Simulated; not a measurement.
# MgH2 (model cell, started as CdI2 type): phonon inputs changed, part 2 of 3

Aim: a phonon run on MgH2 (model cell, started as CdI2 type) at the usual settings, then tests of other inputs against it.

DFT PBEsol, scalar-relativistic, plane waves, PAW.

So far, highest frequency on the path or at a solved wavevector (cm⁻¹): step 3 (response at finite wavevector) 1205.

The structure was built from a prototype and need not be the compound's stable phase.

### 4. Test: SCF threshold 0.001 eV

The change under test: SCF threshold 0.001 eV. Left out, the threshold of a response run is 1e-10 eV or tighter, since second derivatives need a tighter ground state than energies do; the typed value is looser. Against the base run the input also has a 2×2×2 q mesh, its own field response in place of the typed tensors, a 10×10×4 k mesh and a cap on SCF iterations.

input.yaml

```yaml
crystal:
  lattice:
    - [3.0022825744, 0.0, 0.0]
    - [-1.5011412872, 2.6000529788, 0.0]
    - [0.0, 0.0, 4.3922210858]
  atoms:
    - { symbol: Mg, position: [0.0, 0.0, 0.0] }
    - { symbol: H, position: [0.3333333333, 0.6666666667, 0.2136125854] }
    - { symbol: H, position: [0.6666666667, 0.3333333333, 0.7863874146] }
kpoints:
  mp_grid: { grid: [10, 10, 4] }
hamiltonian:
  xc: pbesol
scf:
  occupations: { method: fixed }
  max_iter: 90
  convergence: { dr2_threshold: 0.001 }
output:
  eigenvalues: true
phonons:
  method: dfpt
  dielectric: true
  rigid_motions: translations
  qmesh: [2, 2, 2]
  temperatures: { t_max: 1000, t_step: 50 }
  qpath:
    path:
      - [[0.0, 0.0, 0.0], [0.5, 0.0, 0.0], [0.33333333, 0.33333333, 0.0], [0.0, 0.0, 0.0], [0.0, 0.0, 0.5], [0.5, 0.0, 0.5], [0.33333333, 0.33333333, 0.5], [0.0, 0.0, 0.5]]
      - [[0.5, 0.0, 0.5], [0.5, 0.0, 0.0]]
      - [[0.33333333, 0.33333333, 0.5], [0.33333333, 0.33333333, 0.0]]
    npoints: 10
```

Run with:

```
$ dft run input.yaml --threads 4 --pin off --max-ram 7168MiB --backend cpu --events-out ev --progress --plain --runs-dir out
```

Numbers of over 12 decimals in the logs are rounded to 6 here.

Log:

```text
[...]
Crystal: 3 atoms, lattice volume = 34.286 Å³
Basis set: ecut = 420 eV, 651 PW (Γ), exchange–correlation on 48×48×60 points (8 copies of the dense FFT grid, shifted against one another)
Bands: 10, of which v1, the nominal top of the filled ones, is band 6 counted from 1 (5 counted from 0)
Symmetry: 12 space group operations
k-points: 117 of 400 (irreducible under 2 space group operations, time reversal used)
[...]
SCF iter   1: F=—  HF=-1943.690511 eV  |F-HF|=—  |Δ(HF+E_count)|=         —  Δρ=6.18e-3  dr2=9.27e-3  ethr=1.77e-3  ⟨swp⟩=4.6  Hψ=6559  notcnv=0  defer=209
[...]
SCF iter   6: F=-1943.687215 eV  HF=-1943.687215 eV  |F-HF|=3.07e-8  |Δ(HF+E_count)|=   3.22e-8  Δρ=7.96e-6  dr2=4.51e-8  ethr=1.00e-9  ⟨swp⟩=9.7  Hψ=8461  notcnv=0
SCF 1 converged in 6 iterations: F = -1943.687215 eV  dr2 = 4.51e-8
[...]
Bands: 7, of which v1, the nominal top of the filled ones, is band 6 counted from 1 (5 counted from 0)
k-points: 165 of 600 (irreducible under 4 space group operations)
[...]
Eigensolver: Dense (165 Hₖ)
SCF iter   1: F=—  HF=-1943.687812 eV  |F-HF|=—  |Δ(HF+E_count)|=         —  Δρ=2.64e-4  dr2=3.77e-6  ethr=1.00e-1
[...]
SCF iter   3: F=-1943.687819 eV  HF=-1943.687819 eV  |F-HF|=1.77e-9  |Δ(HF+E_count)|=   1.92e-6  Δρ=6.72e-6  dr2=3.83e-9  ethr=7.95e-9
SCF 1 converged in 3 iterations: F = -1943.687819 eV  dr2 = 3.83e-9
[...]
SCF converged after 6 iterations
Free energy (F): -1943.687215 eV
[...]
Internal energy: -1943.687215 eV  (E = F + TS)
E sigma→0 (E₀):  -1943.687215 eV
Fermi energy:    1.019301 eV
[...]
--- Band table (eV; the first three rows and the last of 117) ---
[...]
ASR residual: 7.537e-3 → 0.000e0 eV/Å²; symmetrization residual: 1.282e-5 eV/Å²
  ASR residual per site (eV/Å²): 7.54e-3 3.60e-4 3.60e-4
  Γ frequencies (cm⁻¹): 0.00 0.00 0.00 834.21 834.21 840.55 1022.99 1077.92 1077.92
  ε∞ (high-frequency dielectric tensor):
        3.955149     0.000000     0.000000
       -0.000000     3.955149    -0.000000
        0.000000    -0.000000     3.117136
  ε⁰ (static dielectric tensor: ions relaxed, cell fixed):
        8.160365     0.000000     0.000000
        0.000000     8.160365    -0.000000
        0.000000    -0.000000     4.562253
  ε⁰ − ε∞ (ionic part):
        4.205216     0.000000     0.000000
        0.000000     4.205216    -0.000000
        0.000000    -0.000000     1.445117
[...]
Born effective charges Z* (e; rows j = field, columns β = displacement):
    site 0:
         1.94831   -0.00000    0.00000
        -0.00000    1.94831   -0.00000
         0.00000   -0.00000    1.15081
    site 1:
        -0.97416    0.00000   -0.00000
         0.00000   -0.97416    0.00000
        -0.00000    0.00000   -0.57540
    site 2:
        -0.97416    0.00000   -0.00000
         0.00000   -0.97416    0.00000
        -0.00000    0.00000   -0.57540
  Z* charge neutrality: 3.493e-4 e pre-enforcement
  solved inside a basis spanned on kpoints, on 10×10×6 k-points, its susceptibility summed on 12×12×8: ε∞ is read to err by 9.9e-3, Z* by 2.1e-2 e (field_mesh: kpoints solves on kpoints); Z* is corrected for what the basis lacks
  optical modes at Γ without the LO–TO term, one row a degenerate level:
      ω (cm⁻¹)  modes    IR ((D/Å)²/amu)
        834.21      2            94.0860
        840.55      1            16.4129
       1022.99      1             0.0000
       1077.92      2             0.0000
  optical modes at Γ + LO–TO along q̂ = [1.0000, 0.0000, 0.0000]:
      ω (cm⁻¹)  modes    IR ((D/Å)²/amu)
        834.21      1            47.0430
        840.55      1            16.4129
       1022.99      1             0.0000
       1077.92      2             0.0000
       1198.25      1            47.0430
  optical modes at Γ + LO–TO along q̂ = [0.0000, 1.0000, 0.0000]:
      ω (cm⁻¹)  modes    IR ((D/Å)²/amu)
        834.21      1            47.0430
        840.55      1            16.4129
       1022.99      1             0.0000
       1077.92      2             0.0000
       1198.25      1            47.0430
  optical modes at Γ + LO–TO along q̂ = [0.0000, 0.0000, 1.0000]:
      ω (cm⁻¹)  modes    IR ((D/Å)²/amu)
        834.21      2            94.0860
       1016.89      1            16.4129
       1022.99      1             0.0000
       1077.92      2             0.0000
--- Phonons (arbitrary-q DFPT): 4 irreducible q on the 2×2×2 mesh ---
[...]
interpolated dispersion: 94 rows × 9 modes
[...]
```

Wall time 16 s (4 threads of Arm Neoverse V2, shared host); peak memory 0.49 GiB; 60 s of CPU time.

Numbers from this step:

* gap on the k-mesh: 3.930 eV
* sum-rule residual before enforcement: 0.007537 eV/Å²
* miss of the charge sum rule: 3.49e-4 e
* estimated error of the dielectric tensor: 0.009879
* estimated error of the Born charges: 0.02084 e
* highest frequency on the path or at a solved wavevector: 1201 cm⁻¹
* mean frequency: 730.1 cm⁻¹
* lowest mode on the q mesh (acoustic modes at Γ apart): 34.02 cm⁻¹
* edges of the widest gap between branches, on path and mesh: 388.3, 818.4 cm⁻¹

Frequencies (cm⁻¹) solved at each irreducible wavevector; negative means imaginary. Frequencies by wavevector, by row:

```csv
q in reciprocal lattice units,star,mode 1,mode 2,mode 3,mode 4,mode 5,mode 6,mode 7,mode 8,mode 9
0 0 0,1,0,0,0,834.2,834.2,840.5,1023,1078,1078
0 0 -0.5,1,34,34,60.6,848.7,848.7,1014,1029,1070,1070
0 -0.5 0,3,104.7,229,388.3,822.3,829.4,893.1,1104,1109,1188
0 -0.5 -0.5,3,139.4,227.5,386.9,835.1,839.7,843.9,1096,1120,1176
```

Without the LO-TO term. Patterns of degenerate modes are one choice out of their space. The modes at Γ (shares of kinetic energy by element, %):

```csv
mode,frequency (cm⁻¹),symmetry,Mg %,H %
1,0.0,acoustic,92,8
2,0.0,acoustic,92,8
3,0.0,acoustic,92,8
4,834.2,Eu,8,92
5,834.2,Eu,8,92
6,840.5,A2u,8,92
7,1023.0,A1g,0,100
8,1077.9,Eg,0,100
9,1077.9,Eg,0,100
```

With SCF threshold 0.001 eV the modes at Γ move by up to 0.1 cm⁻¹. The program converged the ground state far past the typed threshold, as a response run does, so the frequencies hardly move; the sum-rule residuals can still show it.

The log warns of the k mesh: “the force constants stand on the 10×10×4 k-mesh, whose period is 12.09 times the interband length at k = (0.0000, 0.0000, 0.0000), direct gap 5.803 eV, under 14: take them and everything formed from them as unconverged”.

### 5. Test: Fermi-Dirac smearing 0.025 eV

The change under test: Fermi-Dirac smearing 0.025 eV. Smearing changes how the states near the Fermi level or the gap screen a displacement. Against the base run the input also has a 2×2×2 q mesh, no typed dielectric and Born tensors and a 10×10×4 k mesh.

Edit input.yaml of step 4 so:

```diff
@@ -14,5 +14,3 @@
 scf:
-  occupations: { method: fixed }
-  max_iter: 90
-  convergence: { dr2_threshold: 0.001 }
+  occupations: { method: fermi_dirac, width: 0.025 }
 output:
@@ -21,4 +19,2 @@
   method: dfpt
-  dielectric: true
-  rigid_motions: translations
   qmesh: [2, 2, 2]
```

Log:

```text
[...]
Crystal: 3 atoms, lattice volume = 34.286 Å³
Basis set: ecut = 420 eV, 651 PW (Γ), exchange–correlation on 48×48×60 points (8 copies of the dense FFT grid, shifted against one another)
Bands: 10, of which v1, the nominal top of the filled ones, is band 6 counted from 1 (5 counted from 0)
Symmetry: 12 space group operations
k-points: 50 of 400
[...]
SCF iter   1: F=—  HF=-1943.690416 eV  |F-HF|=—  |Δ(HF+E_count)|=         —  Δρ=6.17e-3  dr2=9.24e-3  ethr=1.77e-3  ⟨swp⟩=6.0  Hψ=3352  notcnv=0
[...]
SCF iter   8: F=-1943.687215 eV  HF=-1943.687215 eV  |F-HF|=1.14e-12  |Δ(HF+E_count)|=  5.71e-11  Δρ=3.22e-8  dr2=8.38e-13  ethr=1.00e-12  ⟨swp⟩=4.3  Hψ=2175  notcnv=0
SCF 1 converged in 8 iterations: F = -1943.687215 eV  dr2 = 8.38e-13
[...]
iter 1 solved again at ethr=3.92e-7 eV; its pass at ethr=3.10e-3 eV (dr2=4.70e-5 eV) is discarded
SCF iter   1: F=—  HF=-1943.687215 eV  |F-HF|=—  |Δ(HF+E_count)|=         —  Δρ=4.79e-7  dr2=9.50e-11  ethr=3.92e-7  ⟨swp⟩=3.0  Hψ=4646  notcnv=0
eigensolver tolerance schedule: the retry pair's looser diagonalisation over-reported the residual by 494473.85 of it (diagonalisation noise at an unbounded share of the residual, at the tolerance the schedule requests for it); recorded, not acted on — ethr = c·dr2/N_el stays at c = 1.0e-1
[...]
SCF iter   2: F=—  HF=-1943.687215 eV  |F-HF|=—  |Δ(HF+E_count)|=   6.07e-7  Δρ=3.93e-7  dr2=7.93e-11  ethr=1.00e-12  ⟨swp⟩=3.1  Hψ=1052  notcnv=0
[...]
SCF iter   4: F=-1943.687215 eV  HF=-1943.687215 eV  |F-HF|=2.73e-12  |Δ(HF+E_count)|=  9.55e-12  Δρ=1.06e-7  dr2=5.03e-12  ethr=1.00e-12  ⟨swp⟩=1.0  Hψ=1200  notcnv=0
SCF 2 converged in 4 iterations: F = -1943.687215 eV  dr2 = 5.03e-12
k-points: 117 of 400 (irreducible under 2 space group operations, time reversal used)
[...]
SCF iter   3: F=-1943.687215 eV  HF=-1943.687215 eV  |F-HF|=1.16e-11  |Δ(HF+E_count)|=  1.39e-11  Δρ=2.55e-7  dr2=9.76e-12  ethr=1.00e-12  ⟨swp⟩=1.0  Hψ=2808  notcnv=0
SCF 3 converged in 3 iterations: F = -1943.687215 eV  dr2 = 9.76e-12
[...]
Bands: 7, of which v1, the nominal top of the filled ones, is band 6 counted from 1 (5 counted from 0)
k-points: 165 of 600 (irreducible under 4 space group operations)
[...]
Eigensolver: Dense (165 Hₖ)
SCF iter   1: F=—  HF=-1943.687787 eV  |F-HF|=—  |Δ(HF+E_count)|=         —  Δρ=2.62e-4  dr2=3.68e-6  ethr=1.00e-1
[...]
SCF iter   3: F=-1943.687794 eV  HF=-1943.687794 eV  |F-HF|=1.69e-10  |Δ(HF+E_count)|=   1.83e-6  Δρ=6.54e-6  dr2=5.11e-9  ethr=7.77e-9
SCF 1 converged in 3 iterations: F = -1943.687794 eV  dr2 = 5.11e-9
[...]
WARN: eigensolver did not converge in 2 slots of this pass, the one above among them; of largest residual over every band (k=2): 1 band(s) unlocked (lowest unlocked band 9, counted from 0; max residual 2.08e-5 eV among the unlocked bands, 2.08e-5 eV over every band); of lowest unlocked band (k=2): band 9
[...]
SCF converged after 8 iterations
Free energy (F): -1943.687215 eV
[...]
Internal energy: -1943.687215 eV  (E = F + TS)
E sigma→0 (E₀):  -1943.687215 eV
Fermi energy:    2.993021 eV
[...]
--- Band table (eV; the first three rows and the last of 50) ---
[...]
ASR residual: 1.255e-5 → 0.000e0 eV/Å²; symmetrization residual: 3.752e-7 eV/Å²
  ASR residual per site (eV/Å²): 1.26e-5 4.68e-6 4.68e-6
  Γ frequencies (cm⁻¹): 0.00 0.00 0.00 834.20 834.20 840.56 1023.02 1077.91 1077.91
  Unit cell's response to a homogeneous field: 3 representative field directions (Σ response iterations 12)
  ε∞ (high-frequency dielectric tensor):
        3.955155     0.000000     0.000000
       -0.000000     3.955155    -0.000000
        0.000000    -0.000000     3.117206
  ε⁰ (static dielectric tensor): not given — the deck does not say what the cell's rigid motions are, and on a molecule in a box or a wire the rigid rotations would enter the sum over the modes at Γ. For a crystal or a slab, whose only rigid motions are the translations, set phonons.rigid_motions: translations.
  Born effective charges Z* (e; rows j = field, columns β = displacement):
    site 0:
         1.94801   -0.00000    0.00000
        -0.00000    1.94801   -0.00000
         0.00000   -0.00000    1.15064
    site 1:
        -0.97400    0.00000   -0.00000
         0.00000   -0.97400    0.00000
        -0.00000    0.00000   -0.57532
    site 2:
        -0.97400    0.00000   -0.00000
         0.00000   -0.97400    0.00000
        -0.00000    0.00000   -0.57532
  Z* charge neutrality: 3.049e-4 e pre-enforcement
  solved inside a basis spanned on the 10×10×4 k-mesh, on 10×10×6 k-points, its susceptibility summed on 12×12×8: ε∞ is read to err by 9.8e-3, Z* by 1.1e-2 e; Z* is corrected for what the basis lacks
  optical modes at Γ without the LO–TO term, one row a degenerate level:
      ω (cm⁻¹)  modes    IR ((D/Å)²/amu)
        834.20      2            94.0565
        840.56      1            16.4081
       1023.02      1             0.0000
       1077.91      2             0.0000
  optical modes at Γ + LO–TO along q̂ = [1.0000, 0.0000, 0.0000]:
      ω (cm⁻¹)  modes    IR ((D/Å)²/amu)
        834.20      1            47.0282
        840.56      1            16.4081
       1023.02      1             0.0000
       1077.91      2             0.0000
       1198.15      1            47.0282
  optical modes at Γ + LO–TO along q̂ = [0.0000, 1.0000, 0.0000]:
      ω (cm⁻¹)  modes    IR ((D/Å)²/amu)
        834.20      1            47.0282
        840.56      1            16.4081
       1023.02      1             0.0000
       1077.91      2             0.0000
       1198.15      1            47.0282
  optical modes at Γ + LO–TO along q̂ = [0.0000, 0.0000, 1.0000]:
      ω (cm⁻¹)  modes    IR ((D/Å)²/amu)
        834.20      2            94.0565
       1016.85      1            16.4081
       1023.02      1             0.0000
       1077.91      2             0.0000
--- Phonons (arbitrary-q DFPT): 4 irreducible q on the 2×2×2 mesh ---
[...]
interpolated dispersion: 94 rows × 9 modes
[...]
```

It took 18 s on 4 threads; peak memory 0.51 GiB; 68 s of CPU time.

Numbers from this step:

```yaml
sum_rule_residual_before_enforcement: 1.26e-5 eV/Å²
miss_of_the_charge_sum_rule: 3.05e-4 e
estimated_error_of_the_dielectric_tensor: 0.009850
estimated_error_of_the_born_charges: 0.01094 e
lowest_mode_on_the_q_mesh_acoustic_modes_at_gamma_apart: 34.04 cm⁻¹
```

Frequencies (cm⁻¹) solved at each irreducible wavevector; negative means imaginary. Frequencies by wavevector, by row:

```
q in reciprocal lattice units  star  mode 1  mode 2  mode 3  mode 4  mode 5  mode 6  mode 7  mode 8  mode 9
                        0 0 0     1       0       0       0   834.2   834.2   840.6    1023    1078    1078
                     0 0 -0.5     1      34      34    60.6   848.7   848.7    1015    1029    1070    1070
                     0 -0.5 0     3   104.7     229   388.3   822.3   829.4   893.1    1104    1109    1188
                  0 -0.5 -0.5     3   139.4   227.5   386.9   835.2   839.8   843.9    1096    1120    1176
```

Without the LO-TO term. Patterns of degenerate modes are one choice out of their space. Modes at Γ, with each element's share of the kinetic energy:

```csv
mode,frequency (cm⁻¹),symmetry,Mg %,H %
1,0.0,acoustic,92,8
2,0.0,acoustic,92,8
3,0.0,acoustic,92,8
4,834.2,Eu,8,92
5,834.2,Eu,8,92
6,840.6,A2u,8,92
7,1023.0,A1g,0,100
8,1077.9,Eg,0,100
9,1077.9,Eg,0,100
```

With Fermi-Dirac smearing 0.025 eV the modes at Γ move by up to 0.1 cm⁻¹. The gap is many times the width, so the smearing changes the occupations by next to nothing.

[end of part 2 of 3]

[Logs are printed without paths, hosts, clocks, repeated set-up lines and the standing remarks that a program may print on its own settings, such as how far it seeks lower states.]

[Hosts, paths, dates, database ids (printed as entryN), source tags and the programs' standing remarks are cut or masked in the printed files.]
